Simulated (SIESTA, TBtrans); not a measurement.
# Transport through 13 atomic layers of AlAs(001), As-terminated, between Pd(100) leads (relaxed at zero bias, lead layers held)

A study of how the conductance of 13 atomic layers of AlAs(001), As-terminated, between Pd(100) leads (relaxed at zero bias, lead layers held) changes with the level of theory. The current runs along the third cell vector; the first and last atoms are layers of the leads.

Method: PBE, numerical atomic orbitals (DZP), PseudoDojo norm-conserving files converted to PSML; other levels are named step by step, in the first sound run; inputs show where later runs differ, in SIESTA 5.4.2 and TBtrans 5.4.2.

Most raw output is cut from this account.

In doubt: a PseudoDojo file used here is known to give poor structures and forces, which bears on pressures, cells, forces and phonons.

## Step 1: Set-up

The cell holds 39 atoms: 26 Pd, 7 As and 6 Al. Cell: a = 3.940 Å, b = 3.940 Å, c = 44.831 Å, α = 90.0°, β = 90.0°, γ = 90.0°. Regions: left electrode layer, 8 atoms (8 Pd); scattering region, 23 atoms (10 Pd, 7 As and 6 Al); right electrode layer, 8 atoms (8 Pd). The structure's axis is c.

## Step 2: Relaxation with the leads held

Contact distances set the coupling to the leads, so they are relaxed before any transport step; the lead layers are held so that they stay copies of the electrode cell.

File RELAX.fdf:

```
SystemLabel RELAX
NumberOfAtoms 39
NumberOfSpecies 3
%block ChemicalSpeciesLabel
  1 46 Pd
  2 33 As
  3 13 Al
%endblock ChemicalSpeciesLabel
LatticeConstant 1.0 Ang
%block LatticeVectors
  3.940000 0.000000 0.000000
  0.000000 3.940000 0.000000
  0.000000 0.000000 44.831341
%endblock LatticeVectors
AtomicCoordinatesFormat Ang
%block AtomicCoordinatesAndAtomicSpecies
  0.000000 0.000000 0.985000 1
  1.970000 1.970000 0.985000 1
  1.970000 0.000000 2.955000 1
  0.000000 1.970000 2.955000 1
  0.000000 0.000000 4.925000 1
  1.970000 1.970000 4.925000 1
  1.970000 0.000000 6.895000 1
  0.000000 1.970000 6.895000 1
  0.000000 0.000000 8.865000 1
  1.970000 1.970000 8.865000 1
  1.970000 0.000000 10.835000 1
  0.000000 1.970000 10.835000 1
  0.000000 0.000000 12.622372 2
  1.970000 0.000000 14.090422 3
  1.970000 1.970000 15.558472 2
  0.000000 1.970000 17.026521 3
  0.000000 0.000000 18.494571 2
  1.970000 0.000000 19.962621 3
  1.970000 1.970000 21.430670 2
  0.000000 1.970000 22.898720 3
  0.000000 0.000000 24.366770 2
  1.970000 0.000000 25.834819 3
  1.970000 1.970000 27.302869 2
  0.000000 1.970000 28.770919 3
  0.000000 0.000000 30.238968 2
  1.970000 0.000000 32.026341 1
  0.000000 1.970000 32.026341 1
  0.000000 0.000000 33.996341 1
  1.970000 1.970000 33.996341 1
  1.970000 0.000000 35.966341 1
  0.000000 1.970000 35.966341 1
  0.000000 0.000000 37.936341 1
  1.970000 1.970000 37.936341 1
  1.970000 0.000000 39.906341 1
  0.000000 1.970000 39.906341 1
  0.000000 0.000000 41.876341 1
  1.970000 1.970000 41.876341 1
  1.970000 0.000000 43.846341 1
  0.000000 1.970000 43.846341 1
%endblock AtomicCoordinatesAndAtomicSpecies
XC.Functional GGA
XC.Authors PBE
PAO.BasisSize DZP
PAO.EnergyShift 0.01 Ry
PAO.SplitNorm 0.15
Mesh.Cutoff 200 Ry
ElectronicTemperature 1200 K
Spin non-polarized
MaxSCFIterations 70
SCF.MustConverge true
SCF.DM.Tolerance 0.001
SCF.H.Tolerance 0.01 eV
SCF.Mixer.Method Pulay
SCF.Mixer.Weight 0.06
SCF.Mixer.History 8
WriteMullikenPop 1
%block kgrid.MonkhorstPack
  4 0 0 0.0
  0 4 0 0.0
  0 0 1 0.0
%endblock kgrid.MonkhorstPack
Diag.ParallelOverK true
MD.TypeOfRun Broyden
MD.Steps 14
MD.MaxForceTol 0.1 eV/Ang
MD.MaxDispl 0.15 Ang
Geometry.Must.Converge false
WriteForces true
WriteMDXmol true
%block Geometry.Constraints
  atom [1 -- 8]
  atom [32 -- 39]
%endblock Geometry.Constraints
```

Run with:

```console
> OMP_NUM_THREADS=1 mpirun -n 4 siesta RELAX.fdf > relax.out
```

Elapsed: 9.2 min, on 4 MPI ranks of Arm Neoverse V2, shared host; peak memory 1.5 GiB.

Step by step:

```tsv
step	energy less that of the first step (eV)
1	0.0000
2	-0.1087
3	-0.2906
4	-0.2828
```

The atoms that moved most (Å):

```tsv
atom	dx	dy	dz	length
Pd12	0.000	0.000	0.113	0.113
Pd26	0.000	0.000	-0.112	0.112
As25	0.000	0.000	0.095	0.095
As13	0.000	0.000	-0.094	0.094
Pd9	0.000	0.000	0.037	0.037
Pd28	0.000	0.000	-0.037	0.037
Al24	0.000	0.000	0.019	0.019
Al14	0.000	0.000	-0.018	0.018
```

The relaxed structure:

```xyz
39
Lattice="3.9400 0.0000 0.0000 0.0000 3.9400 0.0000 0.0000 0.0000 44.8313" Properties=species:S:1:pos:R:3 pbc="T T T"
Pd    0.0000    0.0000    0.9850
Pd    1.9700    1.9700    0.9850
Pd    1.9700    0.0000    2.9550
Pd    0.0000    1.9700    2.9550
Pd    0.0000    0.0000    4.9250
Pd    1.9700    1.9700    4.9250
Pd    1.9700    0.0000    6.8950
Pd    0.0000    1.9700    6.8950
Pd    0.0000    0.0000    8.9021
Pd    1.9700    1.9700    8.8519
Pd    1.9700    0.0000   10.8261
Pd    0.0000    1.9700   10.9477
As    0.0000    0.0000   12.5281
Al    1.9700    0.0000   14.0722
As    1.9700    1.9700   15.5522
Al    0.0000    1.9700   17.0300
As    0.0000    0.0000   18.4979
Al    1.9700    0.0000   19.9645
As    1.9700    1.9700   21.4296
Al    0.0000    1.9700   22.8954
As    0.0000    0.0000   24.3618
Al    1.9700    0.0000   25.8312
As    1.9700    1.9700   27.3103
Al    0.0000    1.9700   28.7902
As    0.0000    0.0000   30.3336
Pd    1.9700    0.0000   31.9146
Pd    0.0000    1.9700   32.0355
Pd    0.0000    0.0000   33.9598
Pd    1.9700    1.9700   34.0104
Pd    1.9700    0.0000   35.9723
Pd    0.0000    1.9700   35.9605
Pd    0.0000    0.0000   37.9363
Pd    1.9700    1.9700   37.9363
Pd    1.9700    0.0000   39.9063
Pd    0.0000    1.9700   39.9063
Pd    0.0000    0.0000   41.8763
Pd    1.9700    1.9700   41.8763
Pd    1.9700    0.0000   43.8463
Pd    0.0000    1.9700   43.8463
```

Numbers from this step:

```
free energy                            : -116411.5968 eV
Fermi energy                           : -4.770 eV
orbitals                               : 698
largest force component on a free atom : 0.07632 eV/Å
geometry steps                         : 5
```

The path lists 4 of the run's 5 geometries; the energy of the last one is missing from the table. From the first geometry to the last the energy changes by -0.303 eV.

## Step 3: Bulk run of the lead

This step: PBE, numerical atomic orbitals (DZP), PseudoDojo norm-conserving files converted to PSML; periodic bulk run (SIESTA 5.4.2).

System of this step: principal layer of the lead. The cell holds 8 atoms: 8 Pd. Its edges and angles: a = 3.940 Å, b = 3.940 Å, c = 7.880 Å, α = 90.0°, β = 90.0°, γ = 90.0°. The structure's axis is c.

The half-infinite leads enter through self-energies, which come from the Hamiltonian of one bulk principal layer. This run also gives the lead's Fermi level, to which the junction is matched.

File ELEC.fdf:

```
SystemLabel ELEC
NumberOfAtoms 8
NumberOfSpecies 3
%block ChemicalSpeciesLabel
  1 46 Pd
  2 33 As
  3 13 Al
%endblock ChemicalSpeciesLabel
LatticeConstant 1.0 Ang
%block LatticeVectors
  3.940000 0.000000 0.000000
  0.000000 3.940000 0.000000
  0.000000 0.000000 7.880000
%endblock LatticeVectors
AtomicCoordinatesFormat Ang
%block AtomicCoordinatesAndAtomicSpecies
  0.000000 0.000000 0.985000 1
  1.970000 1.970000 0.985000 1
  1.970000 0.000000 2.955000 1
  0.000000 1.970000 2.955000 1
  0.000000 0.000000 4.925000 1
  1.970000 1.970000 4.925000 1
  1.970000 0.000000 6.895000 1
  0.000000 1.970000 6.895000 1
%endblock AtomicCoordinatesAndAtomicSpecies
XC.Functional GGA
XC.Authors PBE
PAO.BasisSize DZP
PAO.EnergyShift 0.01 Ry
PAO.SplitNorm 0.15
Mesh.Cutoff 300 Ry
ElectronicTemperature 300 K
Spin non-polarized
MaxSCFIterations 200
SCF.MustConverge true
SCF.DM.Tolerance 0.0001
SCF.H.Tolerance 0.001 eV
SCF.Mixer.Method Pulay
SCF.Mixer.Weight 0.05
SCF.Mixer.History 10
WriteMullikenPop 1
%block kgrid.MonkhorstPack
  8 0 0 0.0
  0 8 0 0.0
  0 0 12 0.0
%endblock kgrid.MonkhorstPack
Diag.ParallelOverK true
TS.HS.Save true
TS.DE.Save true
```

Run with:

```console
> OMP_NUM_THREADS=1 mpirun -n 4 siesta ELEC.fdf > periodic.lead.out
```

The job ended after 25 s (4 MPI ranks; peak memory 0.89 GiB).

Numbers from this step:

```yaml
free_energy: -29486.8948 eV
fermi_energy: -5.536 eV
orbitals: 152
largest_coupling_past_the_next_principal_layer: 0 eV
```

SIESTA lists orbital radii in bohr. The longest on the lead's atoms, 7.50 bohr, is 3.97 Å, so two such orbitals overlap up to 7.94 Å; the nearest atoms of layers two apart are 10.05 Å apart. The projectors of the pseudopotentials let the Hamiltonian reach a little farther than the overlap.

The open system couples each principal layer to its neighbours alone. The stored Hamiltonian has no element past the next layer.

## Step 4: Self-consistent junction, 0 V, case PBE, DZP, periodic

This step: PBE, numerical atomic orbitals (DZP), PseudoDojo norm-conserving files converted to PSML; periodic run of the junction (SIESTA 5.4.2).

System of this step: 13 atomic layers of AlAs(001), As-terminated, between Pd(100) leads as built, then relaxed. The cell holds 39 atoms: 26 Pd, 7 As and 6 Al. Cell: a = 3.940 Å, b = 3.940 Å, c = 44.831 Å, α = 90.0°, β = 90.0°, γ = 90.0°. Regions: left electrode layer, 8 atoms (8 Pd); scattering region, 23 atoms (10 Pd, 7 As and 6 Al); right electrode layer, 8 atoms (8 Pd). The structure's axis is c.

The junction runs as a periodic cell, and its Hamiltonian is saved for the transmission.

File DEV.fdf:

```
SystemLabel DEV
NumberOfAtoms 39
NumberOfSpecies 3
%block ChemicalSpeciesLabel
  1 46 Pd
  2 33 As
  3 13 Al
%endblock ChemicalSpeciesLabel
LatticeConstant 1.0 Ang
%block LatticeVectors
  3.940000 0.000000 0.000000
  0.000000 3.940000 0.000000
  0.000000 0.000000 44.831341
%endblock LatticeVectors
AtomicCoordinatesFormat Ang
%block AtomicCoordinatesAndAtomicSpecies
  0.000000 0.000000 0.985000 1
  1.970000 1.970000 0.985000 1
  1.970000 0.000000 2.955000 1
  0.000000 1.970000 2.955000 1
  0.000000 0.000000 4.925000 1
  1.970000 1.970000 4.925000 1
  1.970000 0.000000 6.895000 1
  0.000000 1.970000 6.895000 1
  0.000000 0.000000 8.902127 1
  1.970000 1.970000 8.851936 1
  1.970000 -0.000000 10.826100 1
  0.000000 1.970000 10.947727 1
  -0.000000 -0.000000 12.528078 2
  1.970000 0.000000 14.072189 3
  1.970000 1.970000 15.552217 2
  0.000000 1.970000 17.029981 3
  0.000000 -0.000000 18.497887 2
  1.970000 0.000000 19.964523 3
  1.970000 1.970000 21.429585 2
  0.000000 1.970000 22.895406 3
  0.000000 0.000000 24.361839 2
  1.970000 0.000000 25.831204 3
  1.970000 1.970000 27.310291 2
  0.000000 1.970000 28.790177 3
  -0.000000 -0.000000 30.333629 2
  1.970000 -0.000000 31.914616 1
  0.000000 1.970000 32.035548 1
  0.000000 -0.000000 33.959818 1
  1.970000 1.970000 34.010354 1
  1.970000 -0.000000 35.972271 1
  0.000000 1.970000 35.960470 1
  0.000000 0.000000 37.936341 1
  1.970000 1.970000 37.936341 1
  1.970000 0.000000 39.906341 1
  0.000000 1.970000 39.906341 1
  0.000000 0.000000 41.876341 1
  1.970000 1.970000 41.876341 1
  1.970000 0.000000 43.846341 1
  0.000000 1.970000 43.846341 1
%endblock AtomicCoordinatesAndAtomicSpecies
XC.Functional GGA
XC.Authors PBE
PAO.BasisSize DZP
PAO.EnergyShift 0.01 Ry
PAO.SplitNorm 0.15
Mesh.Cutoff 300 Ry
ElectronicTemperature 300 K
Spin non-polarized
MaxSCFIterations 200
SCF.MustConverge true
SCF.DM.Tolerance 0.0001
SCF.H.Tolerance 0.001 eV
SCF.Mixer.Method Pulay
SCF.Mixer.Weight 0.05
SCF.Mixer.History 10
WriteMullikenPop 1
%block kgrid.MonkhorstPack
  8 0 0 0.0
  0 8 0 0.0
  0 0 2 0.0
%endblock kgrid.MonkhorstPack
%block TS.Elecs
  Left
  Right
%endblock TS.Elecs
%block TS.Elec.Left
  HS ELEC.TSHS
  DM-init bulk
  chemical-potential Left
  semi-inf-direction -A3
  electrode-position 1
  bulk true
  Eta 0.0001 eV
  Out-of-core false
  tbt.Out-of-core false
%endblock TS.Elec.Left
%block TS.Elec.Right
  HS ELEC.TSHS
  DM-init bulk
  chemical-potential Right
  semi-inf-direction +A3
  electrode-position end -1
  bulk true
  Eta 0.0001 eV
  Out-of-core false
  tbt.Out-of-core false
%endblock TS.Elec.Right
%block TS.ChemPots
  Left
  Right
%endblock TS.ChemPots
%block TS.ChemPot.Left
  mu V/2
  contour.eq
    begin
      C-Left
      T-Left
    end
%endblock TS.ChemPot.Left
%block TS.Contour.C-Left
  part circle
  from -110.0 eV + V/2 to -10 kT + V/2
  points 40
  method g-legendre
%endblock TS.Contour.C-Left
%block TS.Contour.T-Left
  part tail
  from prev to inf
  points 10
  method g-fermi
%endblock TS.Contour.T-Left
%block TS.ChemPot.Right
  mu -V/2
  contour.eq
    begin
      C-Right
      T-Right
    end
%endblock TS.ChemPot.Right
%block TS.Contour.C-Right
  part circle
  from -110.0 eV - V/2 to -10 kT - V/2
  points 40
  method g-legendre
%endblock TS.Contour.C-Right
%block TS.Contour.T-Right
  part tail
  from prev to inf
  points 10
  method g-fermi
%endblock TS.Contour.T-Right
TS.Elecs.Neglect.Principal true
TS.Contours.Eq.Pole 2.5 eV
%block TS.Contours.nEq
  neq
%endblock TS.Contours.nEq
%block TS.Contour.nEq.neq
  part line
  from -|V|/2 - 5 kT to |V|/2 + 5 kT
  delta 0.02 eV
  method mid-rule
%endblock TS.Contour.nEq.neq
Diag.ParallelOverK true
SaveElectrostaticPotential true
DM.UseSaveDM true
SolutionMethod diagon
TS.HS.Save true
```

Run with:

```console
> OMP_NUM_THREADS=1 mpirun -n 4 siesta DEV.fdf > periodic.scf0.out
```

Run time: 13 min. Hardware: 4 MPI ranks; peak memory 1.8 GiB.

This step gave:

| Quantity | Value |
| --- | --- |
| free energy | -116410.8628 eV |
| Fermi energy | -4.810 eV |
| orbitals | 698 |
| lead step | 0.01276 eV |

This run is periodic; the leads' self-energies come in only at the next step. Counted from each run's Fermi level, the end layer's on-site energies lie 0.013 eV from those of the bulk electrode, a small step on average.

## Step 5: Transmission at zero bias, case PBE, DZP, periodic

This step: PBE, numerical atomic orbitals (DZP), PseudoDojo norm-conserving files converted to PSML; Hamiltonian of the periodic cell between leads' self-energies (TBtrans 5.4.2).

T(E) comes from the Green function of the saved Hamiltonian with both leads attached, energy by energy.

File TBT.fdf:

```
TS.Voltage 0 eV
TBT.HS DEV.TSHS
%block TBT.k
  14 0 0 0.0
  0 14 0 0.0
  0 0 1 0.0
%endblock TBT.k
%block TBT.Contour.line
  from -1.02 eV to 1.02 eV
  delta 0.04 eV
  method mid-rule
%endblock TBT.Contour.line
TBT.T.Bulk true
TBT.DOS.Gf true
TBT.T.Eig 0
TBT.Elecs.Eta 0.0001 eV
%include DEV.fdf
```

Run with:

```console
> OMP_NUM_THREADS=1 mpirun -n 4 tbtrans TBT.fdf > periodic.tbt0.out
```

It took 6.9 min on 4 MPI ranks; peak memory 0.26 GiB.

This step gave:

* transmission at the Fermi level: 0.002486
* open channels of the lead: 3.163
* conductance: 0.002297 G₀
* conductance per area: 1.15e12 S/m²

One spin. Table of transmission by energy, zero at the Fermi level:

energy (eV), transmission and a bar:
```
   -1.000     0.0081 #########
   -0.920     0.0051 #####
   -0.800     0.0032 ##
   -0.720     0.0026 ##
   -0.600     0.0022 #
   -0.520     0.0020 #
   -0.440     0.0019 #
   -0.320     0.0019 #
   -0.240     0.0020 #
   -0.160     0.0021 #
   -0.040     0.0025 ##
    0.000     0.0025 ##
    0.040     0.0018 #
    0.160     0.0148 #################
    0.240     0.0019 #
    0.320     0.0016 
    0.440     0.0013 
    0.520     0.0018 #
    0.600     0.0021 #
    0.720     0.0195 #######################
    0.800     0.0135 ################
    0.920     0.0197 ########################
    1.000     0.0245 ##############################
```

At the mean Fermi level; k in fractions of b1, b2. Transmission by k, the first 40 of 100 rows:

```tsv
k1	k2	weight	t
-0.4286	0	0.0102	0.004269
-0.3571	0	0.0102	0.002981
-0.2857	0	0.0102	1.81e-4
-0.2143	0	0.0102	0.001616
-0.1429	0	0.0102	0.004462
-0.07143	0	0.0102	0.0218
0	0	0.005102	0.02716
0.5	0	0.005102	0.004006
-0.4286	0.07143	0.0102	0.003388
-0.3571	0.07143	0.0102	0.00139
-0.2857	0.07143	0.0102	0.001722
-0.2143	0.07143	0.0102	0.007315
-0.1429	0.07143	0.0102	0.01253
-0.07143	0.07143	0.0102	0.0179
0	0.07143	0.0102	0.01902
0.07143	0.07143	0.0102	0.0179
0.1429	0.07143	0.0102	0.01253
0.2143	0.07143	0.0102	0.007315
0.2857	0.07143	0.0102	0.001722
0.3571	0.07143	0.0102	0.00139
0.4286	0.07143	0.0102	0.003388
0.5	0.07143	0.0102	0.002807
-0.4286	0.1429	0.0102	1.23e-4
-0.3571	0.1429	0.0102	4.63e-4
-0.2857	0.1429	0.0102	6.51e-4
-0.2143	0.1429	0.0102	4.70e-4
-0.1429	0.1429	0.0102	0.003514
-0.07143	0.1429	0.0102	0.004149
0	0.1429	0.0102	0.004551
0.07143	0.1429	0.0102	0.004149
0.1429	0.1429	0.0102	0.003514
0.2143	0.1429	0.0102	4.70e-4
0.2857	0.1429	0.0102	6.51e-4
0.3571	0.1429	0.0102	4.63e-4
0.4286	0.1429	0.0102	1.23e-4
0.5	0.1429	0.0102	6.09e-5
-0.4286	0.2143	0.0102	4.92e-5
-0.3571	0.2143	0.0102	3.37e-5
-0.2857	0.2143	0.0102	1.88e-4
-0.2143	0.2143	0.0102	7.78e-4
```

Mulliken DOS an atom, one spin over height of the atomic layer and energy from the Fermi level.

Ten even steps from '_' (0.00 states/eV) to '@' (1.79 states/eV), each cell a mean:
```
..__________________________________
..__________________________________
..__..______________________..______
......______________________....____
..__________________________________
......______________________....____
....__________________________..____
....__________________________..____
......______________________........
--....______________________....::--
==::..______________________..::==++
++--__________________________--++%%
##==__________________________==##@@
%%==__________________________==##%%
##==__________________________++****
##--__________________________--****
**--__________________________--**++
**--__________________________--++==
**--__________________________--++==
**--__________________________--++==
**==__________________________==++==
**==__________________________==++==
```
Columns: height of the atomic layer (Å) from 8.88 to 36.0 (not evenly spaced); rows upwards: energy from the Fermi level (eV) from -1 to 1.

One spin. Table of open channels of the lead by energy, zero at the Fermi level:

```tsv
energy (eV)	open channels of the lead
-1.000	4.45
-0.920	4.53
-0.800	4.30
-0.720	4.36
-0.600	4.65
-0.520	4.45
-0.440	4.55
-0.320	4.73
-0.240	4.61
-0.160	4.95
-0.040	3.65
0.000	3.16
0.040	2.69
0.160	1.98
0.240	1.47
0.320	1.19
0.440	1.31
0.520	1.31
0.600	1.29
0.720	1.33
0.800	1.33
0.920	1.45
1.000	1.45
```

One spin; device region. The density of states, device by energy, zero at the Fermi level; read off at these points:

```tsv
energy (eV)	density of states, device (states/eV)
-1.000	9.56
-0.920	9.73
-0.880	9.50
-0.800	9.80
-0.720	9.57
-0.640	9.31
-0.600	9.52
-0.520	9.74
-0.440	10.8
-0.360	10.5
-0.320	14.1
-0.240	12.2
-0.160	13.6
-0.120	12.2
-0.040	9.98
0.000	9.30
0.040	8.50
0.120	5.20
0.160	6.08
0.240	3.64
0.320	2.32
0.360	2.15
0.440	2.96
0.520	2.72
0.600	1.90
0.640	1.90
0.720	3.87
0.800	2.52
0.880	2.04
0.920	2.20
1.000	1.91
```

The conductance is 0.00230 G0. By hand: With G0 = 2e²/h = 77.48 µS, G = 0.00230 × 77.48 µS = 0.178 µS, a resistance of 5.62 MΩ a cell. Per area that is a resistance of 0.872 Ω µm². The largest transmission lies at normal incidence, 0.027.

(Part 1 of 2 ends here.)

[Logs are printed without paths, hosts, clocks, repeated set-up lines and the standing remarks that a program may print on its own settings, such as how far it seeks lower states.]

[Hosts, paths, dates, database ids (printed as entryN), source tags and the programs' standing remarks are cut or masked in the printed files.]
